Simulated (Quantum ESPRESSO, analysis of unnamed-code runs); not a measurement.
# Calculated records

Some values are withheld and marked by numbers in brackets.

**Vibrations at Si_Ca in CaO (Fm-3m) from displaced atoms (Quantum ESPRESSO)**

The cell holds 64 atoms: 31 Ca, 32 O and 1 Si. Cell: a = 9.661 Å, b = 9.661 Å, c = 9.661 Å, α = 90.0°, β = 90.0°, γ = 90.0°. It derives from CaO. Nearest the centre at fractional (0.500, 0.500, 0.500): Si57 at 0.01 Å, O62 at 1.91 Å, O31 at 1.92 Å, O61 at 1.92 Å, O63 at 1.93 Å, O53 at 1.93 Å, O46 at 1.95 Å, Ca59 at 3.38 Å. The cell carries charge +2.

```yaml
method: Quantum ESPRESSO plane-wave DFT, PBE, GBRV 1.5 PBE potentials; relaxation of all atoms of a defect supercell at fixed charge in a uniform background (and 2 further levels or steps)
program: Quantum ESPRESSO 7.5 and analysis of the unnamed code runs 0.2.0
settings_of_one_run: cutoff 612.256 eV, 260 bands, valence Si: 4.0, Ca: 10.0, O: 6.0 e, potential kinds Si: us, Ca: us, O: us
cost: 43 runs, 68 min in all on 4 MPI ranks of Arm Neoverse V1, shared host (the runs of this entry)
notes: The cell carries charge +2 in a uniform background. Limits: harmonic modes at zero temperature, one cell at the zone centre, and PBE’s own bond lengths, which move frequencies by a few per cent; hydrogen in a bridge or a short hydrogen bond is strongly anharmonic, and modes on the outer displaced atoms depend on the cut.
atoms_displaced: 7
highest_modes: [1]
highest_mode_lies_on: [2]
```

**Question.** What are the withheld values?

[1] highest modes (Ca31SiO32 (Si_Ca)): 507 (3 modes), 493, 446 (3 modes), 356 (3 modes) cm⁻¹. The highest mode lies at 507 cm⁻¹, with a share of 0.69 on 6 O atoms.
[2] highest mode lies on (Ca31SiO32 (Si_Ca)): 6 O atoms, share 0.69. The highest mode lies at 507 cm⁻¹, with a share of 0.69 on 6 O atoms.

[Logs are printed without paths, hosts, clocks, repeated set-up lines and the standing remarks that a program may print on its own settings, such as how far it seeks lower states.]

[Hosts, paths, dates, database ids (printed as entryN), source tags and the programs' standing remarks are cut or masked in the printed files.]
